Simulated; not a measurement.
Entries from a set of simulations; values are calculated unless marked as measured.

### Localised basis functions on twisted Janus MoSSe bilayer, 38.21° (42 atoms)

The cell holds 42 atoms: 14 Mo, 14 S and 14 Se. Its edges and angles: a = 8.519 Å, b = 8.519 Å, c = 23.690 Å, α = 90.0°, β = 90.0°, γ = 120.0°. It derives from MoSeS (Janus MoSSe). Janus MoSSe (a = 3.22 A) under Janus MoSSe (a = 3.22 A), bilayer, commensurate cell of 7 unit cells a layer, twist 38.21 deg; facing atoms 3.23 A apart; 14 A of vacuum; flat layers, displaced by a Gaussian of 0.01 A. Regions: layer 1, 21 atoms (7 Mo, 7 S and 7 Se); layer 2, 21 atoms (7 Mo, 7 S and 7 Se). Vacuum lies along c.

* method: Kohn-Sham DFT, PBE+D4, PAW (set soft_2, large core), plane waves (and 3 further levels or steps)
* program: unnamed code
* settings of one run: cutoff 420 eV, 3×3×1 k-mesh, fixed occupations, threads 4, repeats 1×1×1, PAW set soft 2
* cost: 11 runs, 31 min in all on 4 threads of Arm Neoverse V2, shared host (the runs of this entry)
* notes: The program’s warnings: datasets by core and xc potential rough in thin density. The highest filled and lowest empty levels differ by 0.982 eV (on the run’s k-points); a semilocal functional tends to put such gaps too low. The geometry was built by rule, was displaced at random and isn’t relaxed at this level: its force components are 0.21 eV/Å r.m.s. Beside vacuum, support functions can miss their usual error bounds without a warning.
* free energy per atom: -2813.2561 eV/atom
* r.m.s. force component: 0.2058 eV/Å
* spacing of highest filled and lowest empty level: 0.9815 eV
* wall time of the 11 DFT runs: 31 min

Against plane waves at 750 eV, the forces differ by 0.94 meV/Å (0.46 %) with support functions medium, and by 0.13 meV/Å in the closest run (support functions high). Support functions medium, spacing 0.263 Å takes 57 % of the reference's time (whose cutoff is raised) (on a shared host, so roughly) and keeps forces within 0.49 %.

[Hosts, paths, dates, database ids (printed as entryN), source tags and the programs' standing remarks are cut or masked in the printed files.]
